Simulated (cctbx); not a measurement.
**Diagnosing a refinement**

Cell a = 8.3470 Å, b = 8.3470 Å, c = 6.6510 Å, α = 90.00°, β = 90.00°, γ = 120.00°; space group P6_3/mcm (no. 193).

Simulated single-crystal data (cctbx): Cu Kα, λ = 1.54184 Å, to d = 0.8 Å, 95 % of the full sphere, strongest reflection 40000 counts, noise from counting, a 4 % proportional error and a noise floor of 8 counts (s.d.); no absorption.

An anisotropic refinement with weights 1/σ² prints:

```text
Rint 0.037, 173 unique reflections to 0.80 A
cycle     R1     wR2    GooF  max shift (A)
   1  0.4832  0.7825  55.847   0.00147
   3  0.2342  0.4759  33.969   0.00003
final R1 0.2342 wR2 0.4759 GooF 33.968  parameters 11  data/parameter 15.7
atom        x        y        z      Ueq    occ   su(xyz)  su(Uiso or U11)
P1     0.00000  0.38860  0.25000  -0.0278  1.000  0.00066  0.0035  NPD
Ca1    0.00000  0.75620  0.25000   0.0061  1.000  0.00123  0.0054
Ca2    0.66667  0.33333  0.50000   0.0073  1.000  0.00000  0.0045
H1     0.00000  0.00000  0.50000   0.0012  1.000  0.00000  0.2347
difference map: max 25.58 min -4.32 rms 1.97
Q1    0.0000  0.3882  0.2500    6   26.19  0.00 A from P1
Q2    0.0000  0.2553  0.7500    6    5.79  0.10 A from Ca1
Q3    0.3333  0.6667  0.0000    4    3.96  0.00 A from Ca2
Q4    0.1097  0.3842  0.7500   12    2.57  1.07 A from Ca1
Q5    0.2854  0.6116  0.7500   12    2.01  1.72 A from Ca2
Q6    0.0000  0.2889  0.6111   12    1.98  1.00 A from Ca1
```

**Question.** Can this result stand? If not, what is the likely fault?

Mend it. The fault: wrong element: P1 is As. Against the right model at the same level, R1 goes from 0.0065 to 0.2342 and GooF from 0.95 to 33.97, U of P1 shrinks from 0.0038 to -0.0278 Å², the top difference peak, 26.2 e/Å³, lies on P1 and P1 goes non-positive-definite. P1 has 18 electrons too few and its U shrinks to make up, as expected.

The compound is Ca5As3H. The right model at the same level gives:

```text
Rint 0.037, 173 unique reflections to 0.80 A
cycle     R1     wR2    GooF  max shift (A)
   1  0.0096  0.0277   1.974   0.00012
   2  0.0065  0.0134   0.953   0.00000
final R1 0.0065 wR2 0.0134 GooF 0.953  parameters 11  data/parameter 15.7
atom        x        y        z      Ueq    occ   su(xyz)  su(Uiso or U11)
As1    0.00000  0.38851  0.25000   0.0038  1.000  0.00002  0.0001
Ca1    0.00000  0.75603  0.25000   0.0038  1.000  0.00003  0.0001
Ca2    0.66667  0.33333  0.50000   0.0070  1.000  0.00000  0.0001
H1     0.00000  0.00000  0.50000   0.0194  1.000  0.00000  0.0093
difference map: max 0.14 min -0.17 rms 0.05
Q1    0.0000  0.2369  0.0417   12    0.15  1.88 A from As1
Q2    0.1207  0.3635  0.5183   24    0.15  1.84 A from Ca1
Q3    0.0000  0.4010  0.9869   12    0.14  1.75 A from As1
Q4    0.0000  0.4815  0.1240   12    0.14  1.14 A from As1
Q5    0.2285  0.6200  0.5801   24    0.12  0.93 A from Ca2
Q6    0.0000  0.2210  0.6235   12    0.12  0.86 A from Ca1
```

Isotropic U is held between 0.0001 and 1 Å² by the program, and listed peak heights are interpolated, so they can pass the grid's maximum.

The model was made for the exercise: a known structure type with other elements put in, its volume estimated, not relaxed; displacement parameters are assumed.

Measured cost of the runs behind these results (cctbx, Ca5As3H), all on 1 thread of Arm Neoverse V2, shared host:

| run | wall time |
| --- | --- |
| refinement | 0.42 s |
| refinement (altered settings) | 0.48 s |

[Middle refinement cycles are left out of these outputs.]

[Logs are printed without paths, hosts, clocks, repeated set-up lines and the standing remarks that a program may print on its own settings, such as how far it seeks lower states.]
